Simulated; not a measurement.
# Simulated STM of 2 layers of LiCl on Cu(100), part 3 of 3

Wanted: filled- and empty-state images of 2 layers of LiCl on Cu(100).

Plane-wave DFT, PBE-D3(BJ), built-in PAW (the session's first sound run).

So far. Step 2 (Relaxation): The work function of the upper face is 3.52 eV. Step 3 (Band densities for the images): Over the biases and setpoints the corrugation runs from 0.018 to 0.38 Å.

### Step 4. Varying the input

Level of this step: plane-wave DFT, PBE-D3(BJ), built-in PAW; Tersoff-Hamann images.

A run with a changed input: it repeats the earlier run that gave the images with kpoints.mp_grid.grid from [16, 16, 1] to [4, 4, 1]; its output block differs too.

Contents of input.yaml:

```yaml
crystal:
  lattice:
    - [3.63452886, 0.0, 0.0]
    - [0.0, 3.63452886, 0.0]
    - [0.0, 0.0, 27.585]
  atoms:
    - { symbol: Cu, position: [0.0, 0.5, 0.3081384811] }
    - { symbol: Cu, position: [0.5, 0.0, 0.3081384811] }
    - { symbol: Cu, position: [0.0, 0.0, 0.3735725938] }
    - { symbol: Cu, position: [0.5, 0.5, 0.3735725938] }
    - { symbol: Cu, position: [0.0, 0.5, 0.4374575372] }
    - { symbol: Cu, position: [0.5, 0.0, 0.4374575372] }
    - { symbol: Cu, position: [0.0, 0.0, 0.497484793] }
    - { symbol: Cu, position: [0.5, 0.5, 0.5019697981] }
    - { symbol: Cl, position: [0.5, 0.5, 0.596811638] }
    - { symbol: Li, position: [0.0, 0.0, 0.6002739043] }
    - { symbol: Cl, position: [0.0, 0.0, 0.6904141468] }
    - { symbol: Li, position: [0.5, 0.5, 0.6834634941] }
kpoints:
  mp_grid: { grid: [4, 4, 1] }
hamiltonian:
  xc: pbe
  dispersion: d3bj
scf:
  occupations: { method: fermi_dirac, width: 0.05 }
  convergence: { dr2_threshold: 1.0e-09 }
  n_extra_bands: 25
efield:
  axis: 3
  dipole_correction: true
  ramp_position: 0.97
  ramp_width: 0.06
output:
  band_densities: [{ e_range: [-0.7, 0] }, { e_range: [0, 0.7] }]
  write_potential: true
  write_density: true
  volumetric_format: npy
```

On the command line:

```
dft run input.yaml --threads 4 --pin off --max-ram 6144MiB --backend cpu --events-out ev --progress --plain --runs-dir out
```

Numbers of over 12 decimals in the logs are rounded to 6 here.

The program printed:

```text
[...]
Crystal: 12 atoms, lattice volume = 364.392 Å³
Basis set: ecut = 420 eV, 7077 PW (Γ)
Bands: 111, of which v1, the nominal top of the filled ones, is band 86 counted from 1 (85 counted from 0)
Symmetry: 8 space group operations
[...]
k-points: 6 of 16
[...]
SCF iter   1: F=—  HF=-55578.760565 eV  |F-HF|=—  |Δ(HF+E_count)|=         —  Δρ=2.23e-3  dr2=3.18e-2  ethr=1.77e-3  p=0.056 e·Å  D=2.77e-2 V/Å  ΔV_dip=-0.77 eV  dr2_dipole=3.19e-3  V_vac-E_F(+/−)=3.61/4.38 eV  ⟨swp⟩=7.0  Hψ=2825  notcnv=0  defer=56
[...]
SCF iter  12: F=-55578.764570 eV  HF=-55578.764570 eV  |F-HF|=5.12e-9  |Δ(HF+E_count)|=  5.53e-10  Δρ=5.97e-7  dr2=9.03e-10  ethr=1.00e-12  p=0.076 e·Å  D=3.80e-2 V/Å  ΔV_dip=-1.05 eV  dr2_dipole=5.55e-12  V_vac-E_F(+/−)=3.41/4.46 eV  ⟨swp⟩=14.8  Hψ=3692  notcnv=0
SCF 1 converged in 12 iterations: F = -55578.764570 eV  dr2 = 9.03e-10
[...]
SCF converged after 12 iterations
Free energy (F): -55578.764570 eV
[...]
Internal energy: -55578.753363 eV  (E = F + TS)
E sigma→0 (E₀):  -55578.758966 eV
Entropy (-TS):   -0.011207 eV (-0.934 meV/atom)
Fermi energy:    3.201833 eV
Dipole field:    D = 0.037962 V/Å  (p = 0.076447 e·Å, saw-weighted, corrected)
Work function:   Φ+ = 3.4114 eV   Φ− = 4.4585 eV
[...]
--- Band table (eV; the first three rows and the last of 6) ---
  k-point 0: bands = [... 82 lower, 1.6991, 1.8485, 2.0744, 3.0456, 4.6051, 5.3798, 5.3798, 5.6077, ... 21 higher]
  k-point 1: bands = [... 82 lower, 1.6369, 1.7346, 2.0192, 2.6780, 3.9022, 4.4045, 5.6921, 6.1487, ... 21 higher]
  k-point 2: bands = [... 82 lower, 1.5908, 1.6404, 1.9505, 2.0681, 3.3029, 3.6552, 5.5933, 6.1615, ... 21 higher]
  k-point 5: bands = [... 82 lower, 2.5750, 2.7699, 2.7699, 2.7777, 2.9104, 2.9104, 3.0944, 3.0969, ... 21 higher]
--- Band densities, each state counted as filled ---
  window                                       electrons  max residual (eV)  cut levels
  e_range: [-0.7, 0]                            1.625000             1.8e-6           0
  e_range: [0, 0.7]                             3.000000             2.6e-5           0
```

Wall time 7.2 s (4 threads of AMD EPYC 7B13 (Zen 3), shared host); peak memory 1.1 GiB; 27 s of CPU time.

```tsv
quantity	this run	earlier run	difference
work function, upper face (eV)	3.411	3.519	-0.11
work function, lower face (eV)	4.459	4.479	-0.021
dipole along the normal (e·Å)	0.07645	0.07014	0.0063
decay constant at -0.7 V (Å⁻¹)	0.9398	1.028	-0.088
corrugation at -0.7 V, setpoint from 3 Å (Å)	0.2244	0.1451	0.079
decay constant at +0.7 V (Å⁻¹)	1.091	0.9646	0.13
corrugation at +0.7 V, setpoint from 3 Å (Å)	0.1090	0.3755	-0.27
```

What moves beyond 0.01 in its unit (for the dipole 0.5 % and 5e-5 e·Å, for corrugations under 0.1 Å a tenth of their size): corrugation at +0.7 V, setpoint from 3 Å (-0.267 Å), dipole along the normal (+0.00631 e·Å), decay constant at +0.7 V (+0.126 Å⁻¹), work function, upper face (-0.107 eV) and decay constant at -0.7 V (-0.0884 Å⁻¹), among others.

The change shows in the results, which are not taken further.

### Step 5. Varying the input

Another changed input: it repeats the earlier run that gave the images with crystal.symmetry to detect: false and scf.lower_state_search to light; its output block differs too.

Changes to input.yaml since step 4:

```diff
@@ -18,4 +18,5 @@
     - { symbol: Li, position: [0.5, 0.5, 0.6834634941] }
+  symmetry: { detect: false }
 kpoints:
-  mp_grid: { grid: [4, 4, 1] }
+  mp_grid: { grid: [16, 16, 1] }
 hamiltonian:
@@ -27,2 +28,3 @@
   n_extra_bands: 25
+  lower_state_search: light
 efield:
```

The program printed:

```text
[...]
Crystal: 12 atoms, lattice volume = 364.392 Å³
Basis set: ecut = 420 eV, 7077 PW (Γ)
Bands: 111, of which v1, the nominal top of the filled ones, is band 86 counted from 1 (85 counted from 0)
Symmetry: 1 space group operations
k-points: 130 of 256 (time reversal used)
[...]
SCF iter   1: F=—  HF=-55578.706514 eV  |F-HF|=—  |Δ(HF+E_count)|=         —  Δρ=1.34e-3  dr2=1.81e-2  ethr=1.77e-3  p=0.056 e·Å  D=2.77e-2 V/Å  ΔV_dip=-0.77 eV  dr2_dipole=9.02e-5  V_vac-E_F(+/−)=3.69/4.45 eV  ⟨swp⟩=6.6  Hψ=60684  notcnv=0  defer=1563
[...]
SCF iter  14: F=-55578.713854 eV  HF=-55578.713854 eV  |F-HF|=3.13e-10  |Δ(HF+E_count)|=   2.23e-9  Δρ=3.03e-7  dr2=3.32e-10  ethr=1.00e-12  p=0.070 e·Å  D=3.48e-2 V/Å  ΔV_dip=-0.96 eV  dr2_dipole=2.82e-11  V_vac-E_F(+/−)=3.52/4.48 eV  ⟨swp⟩=3.1  Hψ=32716  notcnv=0
SCF 1 converged in 14 iterations: F = -55578.713854 eV  dr2 = 3.32e-10
[...]
SCF converged after 14 iterations
Free energy (F): -55578.713854 eV
[...]
Internal energy: -55578.690316 eV  (E = F + TS)
E sigma→0 (E₀):  -55578.702085 eV
Entropy (-TS):   -0.023538 eV (-1.962 meV/atom)
Fermi energy:    3.127274 eV
Dipole field:    D = 0.034829 V/Å  (p = 0.070138 e·Å, saw-weighted, corrected)
Work function:   Φ+ = 3.5185 eV   Φ− = 4.4793 eV
[...]
--- Band table (eV; the first three rows and the last of 130) ---
  k-point 0: bands = [... 82 lower, 1.6903, 1.8763, 2.0618, 3.0444, 4.6147, 5.3788, 5.3788, 5.6407, ... 21 higher]
  k-point 1: bands = [... 82 lower, 1.6902, 1.8477, 2.0281, 3.1165, 4.7013, 5.0585, 5.4842, 5.6809, ... 21 higher]
  k-point 2: bands = [... 82 lower, 1.7187, 1.7770, 1.9417, 3.3110, 4.3181, 4.9446, 5.7806, 5.7843, ... 21 higher]
  k-point 129: bands = [... 82 lower, 2.5956, 2.7657, 2.7657, 2.7924, 2.9275, 2.9275, 3.0717, 3.0731, ... 21 higher]
--- Band densities, each state counted as filled ---
  window                                       electrons  max residual (eV)  cut levels
  e_range: [-0.7, 0]                            1.914062             3.1e-6           0
  e_range: [0, 0.7]                             1.906250             4.8e-4           0
```

It took 3.1 min on 4 threads; peak memory 5 GiB.

Numbers from this step:

| Item | Value |
| --- | --- |
| decay constant at +0.7 V | 0.9647 Å⁻¹ |

Tip height over the top atom over a1 and a2. Constant current at the density 1.115e-06 e/Å^3, sample bias -0.7 V.

Ten even steps from '0' (2.94 Å) to '9' (3.08 Å):
```
9999877654333333456778999
9998876554332233455678899
9988776544322223445677889
8887766543322223345667788
7777665443222222344566777
7766654432211112234456667
6655544322111111223445556
5554443221110011122344455
4444332211100001112233444
3333322111000000111223333
3332221110000000011122233
3322221100000000001122223
3322221100000000001122223
3332221110000000011122233
3333322111000000111223333
4444332211100001112233444
5554443221110011122344455
6655544322111111223445556
7766654432211112234456667
7777665443222222344566777
8887766543322223345667788
9988776544322223445677889
9998876554332233455678899
9999877654333333456778999
9999877654333333456778999
```
Columns: a1 from 0 to 0.96; rows upwards: a2 from 0 to 0.96.

Tip height over the top atom over a1 and a2. Constant current at the density 1.779e-06 e/Å^3, sample bias +0.7 V.

Ten even steps from '0' (2.79 Å) to '9' (3.17 Å):
```
9999887765544445567788999
9999887765544445567788999
9998877665444444566778899
9888876655433334556678888
8887776554333333455677788
7777665543322223345566777
7776655433222222334556677
6666554332211112233455666
5555543322111111223345555
5554433221100001122334455
4444332211000000112233444
4444332211000000112233444
4444332211000000112233444
4444332211000000112233444
5554433221100001122334455
5555543322111111223345555
6666554332211112233455666
7776655433222222334556677
7777665543322223345566777
8887776554333333455677788
9888876655433334556678888
9998877665444444566778899
9999887765544445567788999
9999887765544445567788999
9999987765544445567789999
```
Columns: a1 from 0 to 0.96; rows upwards: a2 from 0 to 0.96.

```tsv
quantity	this run	earlier run	difference
work function, upper face (eV)	3.519	3.519	-3.3e-7
work function, lower face (eV)	4.479	4.479	6.3e-7
dipole along the normal (e·Å)	0.07014	0.07014	7.0e-8
decay constant at -0.7 V (Å⁻¹)	1.028	1.028	-2.0e-7
corrugation at -0.7 V, setpoint from 3 Å (Å)	0.1451	0.1451	-1.2e-7
decay constant at +0.7 V (Å⁻¹)	0.9647	0.9646	3.5e-5
corrugation at +0.7 V, setpoint from 3 Å (Å)	0.3755	0.3755	-2.3e-5
```

Nothing in the table moves by 0.01 in its unit (for the dipole 0.5 % and 5e-5 e·Å).

### Step 6. Results

- work function: 3.52 eV
- filled states, sample bias -0.2 V, setpoint the mean density at 3 Å: corrugation 0.14 Å, highest over Cl
- filled states, sample bias -0.2 V, setpoint the mean density at 5 Å: corrugation 0.018 Å, highest over Cl
- filled states, sample bias -0.7 V, setpoint the mean density at 3 Å: corrugation 0.15 Å, highest over Cl
- filled states, sample bias -0.7 V, setpoint the mean density at 5 Å: corrugation 0.020 Å, highest over Cl
- filled states, sample bias -1.5 V, setpoint the mean density at 3 Å: corrugation 0.23 Å, highest over Cl
- filled states, sample bias -1.5 V, setpoint the mean density at 5 Å: corrugation 0.041 Å, highest over Cl
- empty states, sample bias +0.2 V, setpoint the mean density at 3 Å: corrugation 0.35 Å, highest over Cl
- empty states, sample bias +0.2 V, setpoint the mean density at 5 Å: corrugation 0.061 Å, highest over Cl
- empty states, sample bias +0.7 V, setpoint the mean density at 3 Å: corrugation 0.38 Å, highest over Cl
- empty states, sample bias +0.7 V, setpoint the mean density at 5 Å: corrugation 0.077 Å, highest over Cl
- empty states, sample bias +1.5 V, setpoint the mean density at 3 Å: corrugation 0.15 Å, highest over Cl
- empty states, sample bias +1.5 V, setpoint the mean density at 5 Å: corrugation 0.025 Å, highest over Cl

In words: The bright spots lie over Cl in the filled states and over Cl in the empty states, with corrugations from 0.018 to 0.38 Å. Between 3 and 5 Å the density falls as exp(−2κz) with κ from 0.83 to 1.08 Å⁻¹, so the current drops by a factor of 5.3 to 8.8 per ångström. The Tersoff-Hamann model takes an s-wave tip and leaves out forces between tip and sample. The metal is strained in the plane to fit the layer, and one registry was run.

[Logs are printed without paths, hosts, clocks, repeated set-up lines and the standing remarks that a program may print on its own settings, such as how far it seeks lower states.]

[Hosts, paths, dates, database ids (printed as entryN), source tags and the programs' standing remarks are cut or masked in the printed files.]
